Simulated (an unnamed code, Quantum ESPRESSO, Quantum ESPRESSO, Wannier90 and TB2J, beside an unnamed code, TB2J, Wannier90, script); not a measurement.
# TB2J couplings of 1 ML Co on Ir(001), 1 substrate layers against the force theorem without a model

Aim: the exchange couplings of 1 ML Co on Ir(001), 1 substrate layers from a Wannier model by TB2J, checked against a sum over the plane-wave states themselves.

Program: Quantum ESPRESSO, Wannier90 and TB2J, beside the unnamed code. Level of theory: PBE, plane waves, collinear spins. Results are calculated unless marked as measured.

This account leaves out most program logs.

In doubt: couplings from runs with rigid moments are approximate, which would bear on exchange couplings and what follows from them.

## Step 1: Set-up

The cell holds 2 atoms: 1 Ir and 1 Co. Its edges and angles: a = 2.709 Å, b = 2.709 Å, c = 15.765 Å, α = 90.0°, β = 90.0°, γ = 90.0°. pseudomorphic film on a typed substrate lattice, hard-sphere layer spacings, unrelaxed, 14 A of vacuum. Vacuum lies along c.

 

## Step 2: Collinear state

Isotropic couplings come from the two spin channels of a collinear state, so this run has no spin–orbit coupling. It also sets the energy scale for the windows.

Starting order: parallel moments.

Input file scf.in:

```
&control
  calculation = 'scf', prefix = 'w', outdir = './tmp', pseudo_dir = './pseudo'
/
&system
  ibrav = 0, nat = 2, ntyp = 2
  ecutwfc = 82
  occupations = 'smearing', smearing = 'fd', degauss = 0.003675
  nbnd = 29
  nspin = 2
  starting_magnetization(2) = 0.176
/
&electrons
  conv_thr = 1e-09, mixing_beta = 0.4, mixing_mode = 'plain', electron_maxstep = 100
/
CELL_PARAMETERS angstrom
 2.70906800 0.00000000 0.00000000
 0.00000000 2.70906800 0.00000000
 0.00000000 0.00000000 15.76467400
ATOMIC_SPECIES
 Ir 1.0 Ir.upf
 Co 1.0 Co.upf
ATOMIC_POSITIONS crystal
 Ir 0.00000000 0.00000000 0.44403100
 Co 0.50000000 0.50000000 0.55596900
K_POINTS automatic
 8 8 1 0 0 0
```

Run with:

```bash
$ OMP_NUM_THREADS=1 mpirun -n 4 pw.x -nk 4 -in scf.in > scf.out
```

Numbers from this step:

* Fermi energy: 1.229 eV
* magnetization: 2.35 μB
* absolute magnetization: 2.53 μB

Spin moment in the sphere by atom:

| atom | spin moment in the sphere (μB) |
| --- | --- |
| Ir1 | 0.38 |
| Co2 | 1.96 |

The run ends ferromagnetic, in the typed pattern.

## Step 3: States on the Wannier mesh

This interface needs every point of a uniform mesh, without symmetry, and many empty states for the outer window.

Input file nscf.in:

```
&control
  calculation = 'nscf', prefix = 'w', outdir = './tmp', pseudo_dir = './pseudo', verbosity = 'low'
/
&system
  ibrav = 0, nat = 2, ntyp = 2
  ecutwfc = 82
  occupations = 'smearing', smearing = 'fd', degauss = 0.003675
  nbnd = 89
  nspin = 2
  starting_magnetization(2) = 0.176
  nosym = .true., noinv = .true.
/
&electrons
  conv_thr = 1e-09, mixing_beta = 0.4, mixing_mode = 'plain', electron_maxstep = 100, diago_full_acc = .true.
/
CELL_PARAMETERS angstrom
 2.70906800 0.00000000 0.00000000
 0.00000000 2.70906800 0.00000000
 0.00000000 0.00000000 15.76467400
ATOMIC_SPECIES
 Ir 1.0 Ir.upf
 Co 1.0 Co.upf
ATOMIC_POSITIONS crystal
 Ir 0.00000000 0.00000000 0.44403100
 Co 0.50000000 0.50000000 0.55596900
K_POINTS crystal
25
 0.0000000000 0.0000000000 0.0000000000 0.04000000
 0.0000000000 0.2000000000 0.0000000000 0.04000000
 0.0000000000 0.4000000000 0.0000000000 0.04000000
 ... (the rest of the uniform mesh)
```

Run with:

```bash
$ OMP_NUM_THREADS=1 mpirun -n 4 pw.x -nk 4 -in nscf.in > nscf.out
```

## Step 4: The interface to Wannier90, spin up

Overlaps and projections are written for Wannier90; the same call with spin_component = 'down' serves the other channel.

Input file pw2wan.in:

```
&inputpp
  outdir = './tmp', prefix = 'w', seedname = 'w_up'
  write_mmn = .true., write_amn = .true., spin_component = 'up'
/
```

Run with:

```bash
$ OMP_NUM_THREADS=1 mpirun -n 4 pw2wannier90.x -in pw2wan.in > pw2wannier90_up.out
```

## Step 5: Another try

This run tests a mistake that is easy to make.

Input file w_up.win:

```
num_wann = 18
num_bands = 81
exclude_bands = 1-8
dis_win_max = 41.48
dis_froz_max = 4.23
dis_num_iter = 100
dis_conv_tol = 1e-7
dis_mix_ratio = 0.8
num_iter = 0
conv_tol = 1e-6
conv_window = 4
num_print_cycles = 50
guiding_centres = true
write_hr = true
write_xyz = true
dis_froz_maximum = 20
begin projections
f=0.000000,0.000000,0.444031:s;p;d
f=0.500000,0.500000,0.555969:s;p;d
end projections
begin unit_cell_cart
ang
 2.70906800 0.00000000 0.00000000
 0.00000000 2.70906800 0.00000000
 0.00000000 0.00000000 15.76467400
end unit_cell_cart
begin atoms_frac
Ir 0.00000000 0.00000000 0.44403100
Co 0.50000000 0.50000000 0.55596900
end atoms_frac
mp_grid = 5 5 1
begin kpoints
 0.0000000000 0.0000000000 0.0000000000
 0.0000000000 0.2000000000 0.0000000000
 0.0000000000 0.4000000000 0.0000000000
 ... (the rest of the uniform mesh)
end kpoints
```

Run with:

```bash
$ OMP_NUM_THREADS=1 wannier90.x w_up > wannier90_bad.out
```

The run ended with an error.

The program's message: “Unrecognised keyword(s) in input file, see also output file”

A key was misspelt on purpose.

Wannier90 stops at any keyword that it doesn't know. The line has to be spelt as in its list of keywords or removed.

## Step 6: Wannier90, spin up

The subspace is chosen for smoothness across the zone with the frozen states kept; with no localisation steps the functions are the projections of the trial orbitals on that subspace.

Edit w_up.win of step 5 so:

```diff
@@ -15,3 +15,2 @@
 write_xyz = true
-dis_froz_maximum = 20
 begin projections
```

Run with:

```bash
$ OMP_NUM_THREADS=1 mpirun -n 4 wannier90.x w_up > wannier90_up.out
```

Wannier90's subspace iteration was stopped at its cap, which is common practice; the check of the interpolation is the first test of the model.

Read from the output:

- gauge-invariant spread: 13.39 Å²
- diagonal spread: 0.02957 Å²
- off-diagonal spread: 9.966 Å²
- total spread: 23.39 Å²

Interpolated by postw90 (geninterp) along a path through the zone, the model misses the run's bands near the Fermi energy by 22 meV r.m.s. (127 meV at most).

## Step 7: Wannier90, spin down

w_dn.win is the same file as w_up.win; the overlaps are those of the other spin channel.

Run with:

```bash
$ OMP_NUM_THREADS=1 mpirun -n 4 wannier90.x w_dn > wannier90_dn.out
```

Wannier90's subspace iteration was stopped at its cap, which is common practice; the check of the interpolation is the first test of the model.

This step gave:

```
gauge-invariant spread : 13.67 Å²
diagonal spread        : 0.03468 Å²
off-diagonal spread    : 10.19 Å²
total spread           : 23.89 Å²
```

Interpolated by postw90 (geninterp) along a path through the zone, the model misses the run's bands near the Fermi energy by 13 meV r.m.s. (111 meV at most).

## Step 8: Couplings by TB2J, mesh 5×5×1

TB2J builds Green's functions from the two spin models and rotates the on-site exchange splitting of each magnetic atom.

Run with:

```bash
$ OMP_NUM_THREADS=1 wann2J.py --posfile POSCAR --efermi 1.2292 --kmesh 5 5 1 --elements Co --prefix_up w_up --prefix_down w_dn --emin -9.0 --nz 60 --rcut 8 --np 1 --output_path TB2J_results > tb2j.out
```

exchange.out, its first lines:

```text
==========================================================================================
Information:
Exchange parameters generated by TB2J 0.9.22
 Input from collinear Wannier90 data.
 Tight binding data from ./.
 Prefix of wannier function files:w_up and w_dn.
Warning: Please check if the noise level of Wannier function Hamiltonian to make sure it is much smaller than the exchange values.

Wannier90 WS interpolation: global ndegen Wigner-Seitz weights (scheme 1).

==========================================================================================
Cell (Angstrom):
2.70906800  0.00000000  0.00000000
0.00000000  2.70906800  0.00000000
0.00000000  0.00000000  15.76467400

==========================================================================================
Atoms:
(Note: charge and magmoms only count the wannier functions.)
Atom number        x             y             z       w_charge  w_magmom
Ir1             0.00000000    0.00000000    7.00000396    8.8477    0.5285
Co1             1.35453400    1.35453400    8.76467004    9.1537    1.8543
Total                                                    18.0014    2.3828

==========================================================================================
Orbitals used in decomposition:
The name of the orbitals for the decomposition:
Co1 : ['orb_1', 'orb_2', 'orb_3', 'orb_4', 'orb_5', 'orb_6', 'orb_7', 'orb_8', 'orb_9']

==========================================================================================
Exchange:
    i      j          R        J_iso(meV)          vector          distance(A)
----------------------------------------------------------------------------------------
   Co1   Co1   (  0,   1,   0)  8.7710   ( 0.000,  2.709,  0.000)  2.709
J_iso:  8.7710
Combined J tensor (meV) [J = Jiso*I + DMI_antisymmetric + Jani_symmetric]:
[[8.771 0.    0.   ]
 [0.    8.771 0.   ]
 [0.    0.    8.771]]
----------------------------------------------------------------------------------------
   Co1   Co1   (  1,   0,   0)  8.7710   ( 2.709,  0.000,  0.000)  2.709
J_iso:  8.7710
Combined J tensor (meV) [J = Jiso*I + DMI_antisymmetric + Jani_symmetric]:
[[8.771 0.    0.   ]
 [0.    8.771 0.   ]
 [0.    0.    8.771]]
----------------------------------------------------------------------------------------
   Co1   Co1   ( -1,   0,   0)  8.7710   (-2.709,  0.000,  0.000)  2.709
J_iso:  8.7710
Combined J tensor (meV) [J = Jiso*I + DMI_antisymmetric + Jani_symmetric]:
[[8.771 0.    0.   ]
 [0.    8.771 0.   ]
 [0.    0.    8.771]]
----------------------------------------------------------------------------------------
   Co1   Co1   (  0,  -1,   0)  8.7710   ( 0.000, -2.709,  0.000)  2.709
J_iso:  8.7710
Combined J tensor (meV) [J = Jiso*I + DMI_antisymmetric + Jani_symmetric]:
[[8.771 0.    0.   ]
 [0.    8.771 0.   ]
 [0.    0.    8.771]]
```

## Step 9: Couplings by TB2J, mesh 9×9×1

A finer mesh tests the convergence of the sums.

Run with:

```bash
$ OMP_NUM_THREADS=1 wann2J.py --posfile POSCAR --efermi 1.2292 --kmesh 9 9 1 --elements Co --prefix_up w_up --prefix_down w_dn --emin -9.0 --nz 60 --rcut 8 --np 1 --output_path TB2J_results > tb2j.out
```

From the coarser to the finer mesh the mean of the nearest shell goes from 8.77 to 8.88 meV.

## Step 10: The force theorem without a model

The same theorem can be summed over the plane-wave states with the whole exchange field, which needs no model and serves as the reference.

Input file input.yaml:

```yaml
crystal:
  lattice:
    - [2.709068, 0.0, 0.0]
    - [0.0, 2.709068, 0.0]
    - [0.0, 0.0, 15.764674]
  atoms:
    - { symbol: Ir, position: [0.0, 0.0, 0.444031] }
    - { symbol: Co, position: [0.5, 0.5, 0.555969], spin: 2.0 }
magnetization:
  spin_polarized: true
kpoints:
  mp_grid: { grid: [8, 8, 1] }
scf:
  occupations: { method: fermi_dirac, width: 0.1 }
  max_iter: 120
hamiltonian:
  xc: pbe
output:
  eigenstates:
    nscf_kmesh: { grid: [9, 9, 1] }
    top_band: c51
    exchange_couplings: { magnetic: [{ species: Co }], moments: rigid }
```

Run with:

```bash
$ dft run input.yaml --threads 4 --pin off --max-ram 8192MiB --backend cpu --events-out ev --progress --plain --runs-dir out
```

Wall time 5.6 s (4 threads); peak memory 0.59 GiB; 18 s of CPU time.

Both sets by shell (meV; means, or a range where the pairs of a shell differ clearly):

| pair | distance (Å) | pairs | TB2J | without a model |
| --- | --- | --- | --- | --- |
| Co-Co | 2.709 | 4 | 8.88 | 8.78 |
| Co-Co | 3.831 | 4 | 1.22 | 2.52 |
| Co-Co | 5.418 | 4 | -1.22 | -2.45 |
| Co-Co | 6.058 | 8 | 0.337 | 0.512 |

## Step 11: Summary of results

* J of Co-Co at 2.709 Å, TB2J (E = −Σ J e·e, ordered pairs): 8.88 meV
* J of Co-Co at 2.709 Å, without a model: 8.78 meV
* r.m.s. difference over the listed pairs: 19 % of the reference

For the strongest shell of the reference, Co-Co at 2.709 Å, TB2J gives 8.88 meV and the sum without a model 8.78 meV; over all listed pairs the two differ by 19 % of the reference (r.m.s.). That is under the 25 % taken as the bar, though single shells miss by more. TB2J takes the on-site part of the exchange splitting and leaves out spin-dependent hoppings, so its couplings hang on the Wannier functions. The reference is free of that choice, but its convergence in the mesh wasn't tested. Potentials (norm-conserving and PAW), meshes and smearings (0.05 and 0.1 eV) differ too, and the largest site moments are 1.96 and 1.94 μB. Ir carries a moment too, and its couplings are in neither set. Both rotate rigid moments at a frozen potential, which can miss size and sign. The typed state was kept; it was not shown to be the lowest, and a real sample may order otherwise.

[Logs and program files are shortened in this print: banners, set-up blocks, solver, clock and traceback lines can be left out without a mark of their own.]

[Logs are printed without paths, hosts, clocks, repeated set-up lines and the standing remarks that a program may print on its own settings, such as how far it seeks lower states.]

[Hosts, paths, dates, database ids (printed as entryN), source tags and the programs' standing remarks are cut or masked in the printed files.]

[Where a cell is said to come from a database of computed structures, the database is the Materials Project.]

[Lattice constants of own cells that a recipe calls measured were typed without a cited source.]

[This study's Quantum ESPRESSO runs used version 7.5.]
